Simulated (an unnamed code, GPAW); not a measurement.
# Na/Ti(0001): simulated STM images

Aim: Tersoff-Hamann images of Na/Ti(0001) at several biases.

Calculated with GPAW 26.7.0 and the unnamed code; unnamed-code plane waves; slab in vacuum with a dipole correction, relaxation; PAW set soft_1, in the first sound run; inputs show where later runs differ.

## 1. The structure

The cell holds 17 atoms: 16 Ti and 1 Na. Its edges and angles: a = 5.900 Å, b = 5.900 Å, c = 27.996 Å, α = 90.0°, β = 90.0°, γ = 60.0°. Vacuum lies along c.

## 2. Relaxation

The atoms are relaxed first, since the surface dipole, and with it the work function, follows the positions of the outer layers. The lowest 8 atoms are held at bulk positions and keep their forces.

The input, input.yaml:

```yaml
crystal:
  lattice:
    - [5.9, 0.0, 0.0]
    - [2.95, 5.1095498823, 0.0]
    - [0.0, 0.0, 27.9960910795]
  atoms:
    - { symbol: Ti, position: [0.3333333334, 0.3333333334, 0.3214734505] }
    - { symbol: Ti, position: [0.0, 0.0, 0.405138702] }
    - { symbol: Ti, position: [0.3333333334, 0.3333333334, 0.4888039534] }
    - { symbol: Ti, position: [0.0, 0.0, 0.5724692049] }
    - { symbol: Ti, position: [0.3333333334, 0.8333333333, 0.3214734505] }
    - { symbol: Ti, position: [0.0, 0.5, 0.405138702] }
    - { symbol: Ti, position: [0.3333333334, 0.8333333333, 0.4888039534] }
    - { symbol: Ti, position: [0.0, 0.5, 0.5724692049] }
    - { symbol: Ti, position: [0.8333333334, 0.3333333334, 0.3214734505] }
    - { symbol: Ti, position: [0.5, 0.0, 0.405138702] }
    - { symbol: Ti, position: [0.8333333334, 0.3333333334, 0.4888039534] }
    - { symbol: Ti, position: [0.5, 0.0, 0.5724692049] }
    - { symbol: Ti, position: [0.8333333334, 0.8333333333, 0.3214734505] }
    - { symbol: Ti, position: [0.5, 0.5, 0.405138702] }
    - { symbol: Ti, position: [0.8333333334, 0.8333333333, 0.4888039534] }
    - { symbol: Ti, position: [0.5, 0.5, 0.5724692049] }
    - { symbol: Na, position: [0.3333333333, 0.3333333333, 0.6785265495] }
kpoints:
  mp_grid: { grid: [6, 6, 1] }
hamiltonian:
  xc: pbe
  pseudopotentials: { kind: paw, paw: { folder: soft_1 } }
scf:
  occupations: { method: fermi_dirac, width: 0.1 }
efield:
  axis: 3
  dipole_correction: true
  ramp_width: 0.05
relax:
  f_tol: 0.02
  max_steps: 60
  constraints: [{ sites: [0, 1, 4, 5, 8, 9, 12, 13] }]
output:
  write_potential: true
  write_density: true
  volumetric_format: npy
```

On the command line:

```bash
$ dft run input.yaml --threads 4 --pin off --max-ram 8192MiB --backend cpu --events-out ev --progress --plain --runs-dir out
```

Numbers of over 12 decimals in the logs are rounded to 6 here.

The program printed:

```text
Engine: dft, x86_64-unknown-linux-gnu
Pseudopotentials: kind: paw
Pseudopotential: Ti, paw, valence charge 12, recommended cutoff 420 eV (normal), soft_1/Ti.paw
Pseudopotential: Na, paw, valence charge 9, recommended cutoff 420 eV (normal), soft_1/Na.paw
Functional definition: PBE
  parameter kappa = 0.804
  parameter beta = 0.066725
  exchange = pbe_x(kappa = kappa, mu = beta*pi^2/3)
  correlation = pbe_c(beta = beta)
Crystal: 17 atoms, lattice volume = 843.980 Å³
Basis set: ecut = 420 eV, 16353 PW (Γ), exchange–correlation on 80×80×384 points (8 copies of the dense FFT grid, shifted against one another)
Bands: 121, of which v1, the nominal top of the filled ones, is band 101 counted from 1 (100 counted from 0)
Symmetry: 6 space group operations
Space group: P3m1 (ITA 156), of the structure as read, at distance tolerance 9.5e-5 Å
k-points: 7 of 36 (time reversal used)
Non-local potential: Ti, projectors of the file, l = 0: 3, l = 1: 2, l = 2: 3, l = 3: 1
Non-local potential: Na, projectors of the file, l = 0: 3, l = 1: 2, l = 2: 1
PAW form: soft (Blöchl's): semilocal exchange-correlation on the pseudo side does not see the compensation charge
PAW one-centre angular grid: Ti, 590 points (default); XC on 64 Gauss nodes
PAW one-centre angular grid: Na, 110 points (default); XC on 64 Gauss nodes
Initial density: superposition of atomic densities (neutral atoms: chi_scale 0, normalization atom)
Initial wavefunctions: pseudopotential atomic-orbital guess
Functional: x = pbe(κ = 0.804, μ = 0.219515), c = pbe(β = 0.066725)
SCF iter   1: F=—  HF=-41489.351944 eV  |F-HF|=—  |Δ(HF+E_count)|=         —  Δρ=5.29e-2  dr2=3.28e2  ethr=3.10e-3  p=-0.000 e·Å  D=-4.53e-7 V/Å  ΔV_dip=0.00 eV  dr2_dipole=1.24e0  V_vac-E_F(+/−)=7.79/7.79 eV  ⟨swp⟩=9.3  Hψ=3566  notcnv=0
efield: sawtooth ramp at fractional position 0.9750 (placed from the atoms, in the widest stretch of the axis that holds none; the zero of the levels goes with the place), width 0.0500; the density the first Hamiltonian is built on has a dipole p = -0.000 e·Å; the dipole correction subtracts the counter field D = -4.53e-7 V/Å, which shifts the + side's vacuum level by +0.00 eV against the − side's; the planar-averaged density in the ramp window peaks in size at 2.0e-6 e/Å³
preconditioner: auto → LDOS  [metal: Δε(μ)=0.026 eV  Ē_g=2.596 eV  σ=0.100 eV  W_gap=0.06  n_scr=126 (ndim 8)  ℏωp=10.3 eV  f_vac=0.552  D(μ)=27.28/eV (n_scr^D=200)  β→1.0]
SCF iter   2: F=—  HF=-41496.316763 eV  |F-HF|=—  |Δ(HF+E_count)|=    6.96e0  Δρ=4.50e-2  dr2=1.30e3  ethr=3.10e-3  p=0.961 e·Å  D=2.06e-1 V/Å  ΔV_dip=-5.77 eV  dr2_dipole=8.14e2  V_vac-E_F(+/−)=-2.83/2.94 eV  ⟨swp⟩=25.4  Hψ=13837  notcnv=0  recentre
SCF iter   3: F=—  HF=-41479.927187 eV  |F-HF|=—  |Δ(HF+E_count)|=    1.64e1  Δρ=3.20e-2  dr2=1.35e2  ethr=3.10e-3  p=0.094 e·Å  D=2.01e-2 V/Å  ΔV_dip=-0.56 eV  dr2_dipole=3.95e-2  V_vac-E_F(+/−)=6.45/6.98 eV  ⟨swp⟩=14.6  Hψ=5637  notcnv=1
SCF iter   4: F=—  HF=-41475.554768 eV  |F-HF|=—  |Δ(HF+E_count)|=    4.37e0  Δρ=1.34e-2  dr2=1.06e1  ethr=3.10e-3  p=-0.876 e·Å  D=-1.88e-1 V/Å  ΔV_dip=5.26 eV  dr2_dipole=5.70e0  V_vac-E_F(+/−)=9.53/4.32 eV  ⟨swp⟩=9.7  Hψ=2461  notcnv=0
SCF iter   5: F=—  HF=-41475.152656 eV  |F-HF|=—  |Δ(HF+E_count)|=   4.02e-1  Δρ=3.52e-3  dr2=1.13e0  ethr=3.10e-3  p=-0.717 e·Å  D=-1.54e-1 V/Å  ΔV_dip=4.30 eV  dr2_dipole=1.14e0  V_vac-E_F(+/−)=9.08/4.82 eV  ⟨swp⟩=2.9  Hψ=1069  notcnv=0
SCF iter   6: F=—  HF=-41475.021330 eV  |F-HF|=—  |Δ(HF+E_count)|=   1.31e-1  Δρ=1.92e-3  dr2=1.31e0  ethr=5.64e-4  p=-0.614 e·Å  D=-1.32e-1 V/Å  ΔV_dip=3.68 eV  dr2_dipole=7.22e-1  V_vac-E_F(+/−)=8.44/4.81 eV  ⟨swp⟩=5.9  Hψ=1545  notcnv=0
SCF iter   7: F=—  HF=-41474.847533 eV  |F-HF|=—  |Δ(HF+E_count)|=   1.74e-1  Δρ=1.29e-3  dr2=6.85e-1  ethr=5.64e-4  p=-0.499 e·Å  D=-1.07e-1 V/Å  ΔV_dip=3.00 eV  dr2_dipole=9.24e-1  V_vac-E_F(+/−)=7.54/4.59 eV  ⟨swp⟩=2.0  Hψ=969  notcnv=0
SCF iter   8: F=—  HF=-41474.781006 eV  |F-HF|=—  |Δ(HF+E_count)|=   6.65e-2  Δρ=1.02e-3  dr2=5.64e-1  ethr=3.41e-4  p=-0.421 e·Å  D=-9.03e-2 V/Å  ΔV_dip=2.53 eV  dr2_dipole=6.85e-1  V_vac-E_F(+/−)=7.07/4.58 eV  ⟨swp⟩=1.6  Hψ=852  notcnv=0
SCF iter   9: F=—  HF=-41474.586254 eV  |F-HF|=—  |Δ(HF+E_count)|=   1.95e-1  Δρ=6.23e-4  dr2=2.41e-1  ethr=2.80e-4  p=-0.160 e·Å  D=-3.42e-2 V/Å  ΔV_dip=0.96 eV  dr2_dipole=2.73e-1  V_vac-E_F(+/−)=5.43/4.50 eV  ⟨swp⟩=2.6  Hψ=968  notcnv=0
SCF iter  10: F=—  HF=-41474.489229 eV  |F-HF|=—  |Δ(HF+E_count)|=   9.70e-2  Δρ=1.65e-3  dr2=1.80e-1  ethr=1.20e-4  p=0.064 e·Å  D=1.37e-2 V/Å  ΔV_dip=-0.38 eV  dr2_dipole=2.56e-2  V_vac-E_F(+/−)=4.05/4.46 eV  ⟨swp⟩=4.6  Hψ=1370  notcnv=0
SCF iter  11: F=—  HF=-41474.450534 eV  |F-HF|=—  |Δ(HF+E_count)|=   3.87e-2  Δρ=8.26e-4  dr2=7.46e-2  ethr=8.97e-5  p=0.423 e·Å  D=9.07e-2 V/Å  ΔV_dip=-2.54 eV  dr2_dipole=4.44e-2  V_vac-E_F(+/−)=1.80/4.34 eV  ⟨swp⟩=5.9  Hψ=1668  notcnv=0
SCF iter  12: F=—  HF=-41474.446443 eV  |F-HF|=—  |Δ(HF+E_count)|=   4.09e-3  Δρ=3.25e-4  dr2=2.70e-3  ethr=3.71e-5  p=0.358 e·Å  D=7.67e-2 V/Å  ΔV_dip=-2.15 eV  dr2_dipole=3.90e-4  V_vac-E_F(+/−)=2.23/4.38 eV  ⟨swp⟩=4.3  Hψ=1290  notcnv=0
SCF iter  13: F=—  HF=-41474.447716 eV  |F-HF|=—  |Δ(HF+E_count)|=   1.27e-3  Δρ=1.29e-4  dr2=3.90e-4  ethr=1.34e-6  p=0.384 e·Å  D=8.24e-2 V/Å  ΔV_dip=-2.31 eV  dr2_dipole=5.27e-5  V_vac-E_F(+/−)=2.07/4.38 eV  ⟨swp⟩=6.3  Hψ=1818  notcnv=0
SCF iter  14: F=—  HF=-41474.447831 eV  |F-HF|=—  |Δ(HF+E_count)|=   1.15e-4  Δρ=6.83e-5  dr2=9.54e-5  ethr=1.94e-7  p=0.395 e·Å  D=8.47e-2 V/Å  ΔV_dip=-2.37 eV  dr2_dipole=1.72e-6  V_vac-E_F(+/−)=2.02/4.39 eV  ⟨swp⟩=5.4  Hψ=2207  notcnv=0
SCF iter  15: F=-41474.447839 eV  HF=-41474.447839 eV  |F-HF|=1.27e-7  |Δ(HF+E_count)|=   7.98e-6  Δρ=2.03e-5  dr2=7.95e-6  ethr=4.98e-9  p=0.397 e·Å  D=8.50e-2 V/Å  ΔV_dip=-2.38 eV  dr2_dipole=1.10e-7  V_vac-E_F(+/−)=2.02/4.40 eV  ⟨swp⟩=31.1  Hψ=15259  notcnv=0
SCF 1 converged in 15 iterations: F = -41474.447839 eV  dr2 = 7.95e-6
  Residual-converged pass: ⟨swp⟩=1.6  Hψ=879  notcnv=0  max |occ|·‖R‖ = 7.0e-9 eV (tolerance 1.0e-8 eV)  dr2=7.95e-6  dr2_onsite=2.72e-7  max |Δocc| = 5.1e-12
  greatest PAW one-centre occupation: 0.999 electrons in one spin orbital (limit 2), on the Na atom at site 16 (counted from 0), in its partial waves of l = 0
relax step   1: F+E_penalty+E_count = -41474.44783891 eV  Δ(F+E_penalty+E_count) = +0.000e0 eV  max|allowed force component| = 5.634e-1 eV/Å  Δτ_max = 0.0000 Å  (15 SCF iters, dr2 threshold 1.00e-5 eV, accepted)
Initial density: handed on by an earlier stage of this run
[...]
SCF 3 converged in 6 iterations: F = -41474.656391 eV  dr2 = 5.82e-6
relax step   3: F+E_penalty+E_count = -41474.65639101 eV  Δ(F+E_penalty+E_count) = -4.818e-2 eV  max|allowed force component| = 1.951e-1 eV/Å  Δτ_max = 0.0457 Å  (6 SCF iters, dr2 threshold 1.23e-5 eV, accepted)
[...]
relax step   4: F+E_penalty+E_count = -41474.66671086 eV  Δ(F+E_penalty+E_count) = -1.032e-2 eV  max|allowed force component| = 2.111e-2 eV/Å  Δτ_max = 0.0782 Å  (6 SCF iters, dr2 threshold 7.38e-6 eV, accepted)
SCF iter   1: F=—  HF=-41474.666595 eV  |F-HF|=—  |Δ(HF+E_count)|=         —  Δρ=4.07e-4  dr2=9.78e-3  ethr=1.19e-4  p=0.377 e·Å  D=8.08e-2 V/Å  ΔV_dip=-2.26 eV  dr2_dipole=1.26e-6  V_vac-E_F(+/−)=2.15/4.41 eV  ⟨swp⟩=2.0  Hψ=1147  notcnv=0
efield: sawtooth ramp at fractional position 0.9750 (handed on by an earlier solve), width 0.0500; the density the first Hamiltonian is built on has a dipole p = 0.377 e·Å; the dipole correction subtracts the counter field D = 8.08e-2 V/Å, which shifts the + side's vacuum level by -2.26 eV against the − side's; the planar-averaged density in the ramp window peaks in size at 3.0e-6 e/Å³
preconditioner: auto → LDOS  [metal: Δε(μ)=0.010 eV  Ē_g=2.125 eV  σ=0.100 eV  W_gap=0.02  n_scr=126 (ndim 8)  ℏωp=10.3 eV  f_vac=0.568  D(μ)=30.34/eV (n_scr^D=256)  β→1.0]
SCF iter   2: F=—  HF=-41474.666306 eV  |F-HF|=—  |Δ(HF+E_count)|=   2.89e-4  Δρ=1.59e-4  dr2=5.44e-4  ethr=4.86e-6  p=0.376 e·Å  D=8.07e-2 V/Å  ΔV_dip=-2.26 eV  dr2_dipole=5.49e-8  V_vac-E_F(+/−)=2.15/4.41 eV  ⟨swp⟩=1.4  Hψ=990  notcnv=0
SCF iter   3: F=—  HF=-41474.666323 eV  |F-HF|=—  |Δ(HF+E_count)|=   1.63e-5  Δρ=5.29e-5  dr2=9.62e-5  ethr=2.71e-7  p=0.376 e·Å  D=8.05e-2 V/Å  ΔV_dip=-2.25 eV  dr2_dipole=4.23e-6  V_vac-E_F(+/−)=2.16/4.41 eV  ⟨swp⟩=2.7  Hψ=1254  notcnv=0
SCF iter   4: F=—  HF=-41474.666989 eV  |F-HF|=—  |Δ(HF+E_count)|=   6.66e-4  Δρ=1.30e-5  dr2=3.61e-6  ethr=4.79e-8  p=0.376 e·Å  D=8.06e-2 V/Å  ΔV_dip=-2.26 eV  dr2_dipole=7.75e-7  V_vac-E_F(+/−)=2.16/4.41 eV  ⟨swp⟩=2.3  Hψ=1218  notcnv=0
SCF iter   5: F=—  HF=-41474.666990 eV  |F-HF|=—  |Δ(HF+E_count)|=   1.24e-6  Δρ=6.39e-6  dr2=8.62e-7  ethr=1.80e-9  p=0.376 e·Å  D=8.05e-2 V/Å  ΔV_dip=-2.25 eV  dr2_dipole=8.54e-10  V_vac-E_F(+/−)=2.16/4.41 eV  ⟨swp⟩=3.6  Hψ=1632  notcnv=0
SCF iter   6: F=-41474.666991 eV  HF=-41474.666991 eV  |F-HF|=2.93e-8  |Δ(HF+E_count)|=   1.34e-7  Δρ=1.74e-6  dr2=5.46e-8  ethr=4.98e-11  p=0.376 e·Å  D=8.05e-2 V/Å  ΔV_dip=-2.25 eV  dr2_dipole=7.08e-10  V_vac-E_F(+/−)=2.16/4.41 eV  ⟨swp⟩=10.9  Hψ=6917  notcnv=0
SCF 5 converged in 6 iterations: F = -41474.666991 eV  dr2 = 5.46e-8
relax step   5: F+E_penalty+E_count = -41474.66699061 eV  Δ(F+E_penalty+E_count) = -2.797e-4 eV  max|allowed force component| = 5.631e-3 eV/Å  Δτ_max = 0.0166 Å  (6 SCF iters, accepted)
NSCF: frozen V_eff on 7 k-points
the search or the solves at the SCF's close seem to have found levels that the self-consistency loop had missed (the run counts 1). By its estimate they hold 2.81e-6 electrons. The energies and the density leave them out; if the run goes on with those levels, later outputs use occupations computed again with them
WARN: The output density's exchange-correlation potential varies sharply where the density is thin. Do not read a vacuum level from v_tot or v_xc, or from such a field of the output density. On a cell that repeats whose density bears no net charge and no dipole along the vacuum's axis use v_es (v_loc + v_h of the components); under efield.dipole_correction with no amplitude use v_es + v_field, which holds any externa [...]
SCF converged after 6 iterations
Free energy (F): -41474.666991 eV
Harris-Foulkes:  -41474.666991 eV  (|F-HF|=2.93e-8)
Internal energy: -41473.684372 eV  (E = F + TS)
E sigma→0 (E₀):  -41474.175681 eV
Entropy (-TS):   -0.982618 eV (-57.801 meV/atom)
Fermi energy:    2.467066 eV
Dipole field:    D = 0.080541 V/Å  (p = 0.375654 e·Å, saw-weighted, corrected)
Work function:   Φ+ = 2.1589 eV   Φ− = 4.4138 eV
Levels:          The Fermi level and band energies are counted from a zero that moves with the ramp; work functions are not
--- Per-component energies (eV) ---
  E_band       = -4844.964896
  E_kinetic    = 4597.340070
  E_local      = -253742.144737  (includes V_loc(G=0)·N_el)
  E_nonlocal   = 1247.832825
  E_hartree    = 124136.430072
  E_xc         = -1883.942990
  E_vxc        = -2359.070467  (∫ρ·V_xc dr)
  E_paw        = -16968.131228  (= ΣΔE_a)
  E_vpaw       = -2881.523961  (= ΣTr[D̂ρ^β])
  E_aug_tail   = -0.001271  (compensation charges beyond the density's cutoff)
  E_efield     = 0.015128  (sawtooth field / dipole correction)
  E_vefield    = 19.751664  (∫n·V_field dr)
  E_ewald      = 101138.917758
  E_smearing   = -0.982618  (= −TS)
  E_closure    = 0.000000  (closes the sum)
  Σ components = -41474.666991   (vs F -41474.666991, Δ=0.00e0)
--- Forces (eV/Å), atoms counted from 1 ---
  atom   1  Ti     0.00000000    -0.00000000     0.57255113
  atom   2  Ti    -0.00000000     0.00000000    -0.51220031
  atom   3  Ti     0.00000000    -0.00000000    -0.00208117
  atom   4  Ti     0.00000000    -0.00000000     0.00563135
  atom   5  Ti     0.01111658    -0.00641816     0.58244181
  atom   6  Ti    -0.02318725     0.01338717    -0.60512288
  atom   7  Ti     0.00280247    -0.00161801     0.00059094
  atom   8  Ti     0.00247018    -0.00142616    -0.00086432
  atom   9  Ti     0.00000000     0.01283632     0.58244181
  atom  10  Ti    -0.00000000    -0.02677433    -0.60512288
  atom  11  Ti     0.00000000     0.00323602     0.00059094
  atom  12  Ti    -0.00000000     0.00285231    -0.00086432
  atom  13  Ti    -0.01111658    -0.00641816     0.58244181
  atom  14  Ti     0.02318725     0.01338717    -0.60512288
  atom  15  Ti    -0.00280247    -0.00161801     0.00059094
  atom  16  Ti    -0.00247018    -0.00142616    -0.00086432
  atom  17  Na     0.00000000    -0.00000000     0.00493443
  max |Σ_I F_I| component: 2.79e-5 eV/Å
--- Band table (eV; the first three rows and the last of 7) ---
  k-point 0: bands = [... 97 lower, 2.5508, 2.8216, 2.9071, 2.9156, 2.9156, 2.9357, 3.1283, 3.1283, ... 16 higher]
  k-point 1: bands = [... 97 lower, 2.5377, 2.6186, 2.7572, 2.7698, 2.7799, 2.8254, 3.0176, 3.0327, ... 16 higher]
  k-point 2: bands = [... 97 lower, 2.3606, 2.3765, 2.4795, 2.4870, 2.5309, 2.5687, 2.7091, 2.7301, ... 16 higher]
  k-point 6: bands = [... 97 lower, 2.0540, 2.0674, 2.1441, 2.1505, 2.1745, 2.4063, 2.4315, 2.5464, ... 16 higher]
--- Relaxed structure (5 steps of the walk, 5 accepted, 0 SCFs on fresh bases) ---
  F+E_penalty+E_count = -41474.66699061 eV   max|allowed force component| = 5.631e-3 eV/Å
  atoms:
    - { symbol: Ti, position: [0.333333, 0.333333, 0.321473] }
    - { symbol: Ti, position: [2.7275375343293297e-17, 4.353815782718623e-17, 0.405139] }
    - { symbol: Ti, position: [0.333333, 0.333333, 0.489515] }
    - { symbol: Ti, position: [2.7220684446513752e-17, 4.353815782718623e-17, 0.572158] }
    - { symbol: Ti, position: [0.333333, 0.833333, 0.321473] }
    - { symbol: Ti, position: [5.551115123125783e-17, 0.500000, 0.405139] }
    - { symbol: Ti, position: [0.329015, 0.835493, 0.491007] }
    - { symbol: Ti, position: [0.00232266, 0.498839, 0.568148] }
    - { symbol: Ti, position: [0.833333, 0.333333, 0.321473] }
    - { symbol: Ti, position: [0.5, 4.353815782718623e-17, 0.405139] }
    - { symbol: Ti, position: [0.835493, 0.329015, 0.491007] }
    - { symbol: Ti, position: [0.498839, 0.00232266, 0.568148] }
    - { symbol: Ti, position: [0.833333, 0.833333, 0.321473] }
    - { symbol: Ti, position: [0.5, 0.500000, 0.405139] }
    - { symbol: Ti, position: [0.835493, 0.835493, 0.491007] }
    - { symbol: Ti, position: [0.498839, 0.498839, 0.568148] }
    - { symbol: Na, position: [0.333333, 0.333333, 0.667408] }
```

It took 66 s on 4 threads of Intel Xeon 6975P-C (Granite Rapids), shared host; peak memory 2.3 GiB.

Step by step:

```csv
step,energy less that of the first step (eV),largest force component (eV/Å)
1,0.0000,0.5634
2,-0.1604,0.4432
3,-0.2086,0.1951
4,-0.2189,0.0211
5,-0.2192,0.0056
```

Forces are held to the 6 operations that the run works with; a distortion that breaks them can't arise in this run.

The atoms that moved most (Å):

```
atom      dx      dy      dz  length
Na17   0.000   0.000  -0.311   0.311
 Ti8   0.010  -0.006  -0.121   0.122
Ti12   0.000   0.012  -0.121   0.122
Ti16  -0.010  -0.006  -0.121   0.122
 Ti7  -0.019   0.011   0.062   0.066
Ti11   0.000  -0.022   0.062   0.066
Ti15   0.019   0.011   0.062   0.066
 Ti3   0.000   0.000   0.020   0.020
```

Final coordinates:

```cif
data_structure
_symmetry_space_group_name_H-M 'P 1'
_symmetry_Int_Tables_number 1
_cell_length_a 5.9000
_cell_length_b 5.9000
_cell_length_c 27.9961
_cell_angle_alpha 90.000
_cell_angle_beta 90.000
_cell_angle_gamma 60.000
_cell_volume 843.98
loop_
_atom_site_label
_atom_site_type_symbol
_atom_site_fract_x
_atom_site_fract_y
_atom_site_fract_z
_atom_site_occupancy
Ti1 Ti 0.33333 0.33333 0.32147 1
Ti2 Ti 0.00000 0.00000 0.40514 1
Ti3 Ti 0.33333 0.33333 0.48951 1
Ti4 Ti 0.00000 0.00000 0.57216 1
Ti5 Ti 0.33333 0.83333 0.32147 1
Ti6 Ti 0.00000 0.50000 0.40514 1
Ti7 Ti 0.32901 0.83549 0.49101 1
Ti8 Ti 0.00232 0.49884 0.56815 1
Ti9 Ti 0.83333 0.33333 0.32147 1
Ti10 Ti 0.50000 0.00000 0.40514 1
Ti11 Ti 0.83549 0.32901 0.49101 1
Ti12 Ti 0.49884 0.00232 0.56815 1
Ti13 Ti 0.83333 0.83333 0.32147 1
Ti14 Ti 0.50000 0.50000 0.40514 1
Ti15 Ti 0.83549 0.83549 0.49101 1
Ti16 Ti 0.49884 0.49884 0.56815 1
Na17 Na 0.33333 0.33333 0.66741 1
```

This step gave:

```
free energy             : -41474.6670 eV
smearing term TS        : 0.9826 eV
symmetry operations     : 6
upper work function     : 2.159 eV
lower work function     : 4.414 eV
dipole along the normal : 0.3757 e·Å
dipole field            : 0.08054 V/Å
vacuum level above      : 4.626 eV
vacuum level below      : 6.881 eV
```

(Continued in part 2 of 3.)

[Logs are printed without paths, hosts, clocks, repeated set-up lines and the standing remarks that a program may print on its own settings, such as how far it seeks lower states.]

[Hosts, paths, dates, database ids (printed as entryN), source tags and the programs' standing remarks are cut or masked in the printed files.]
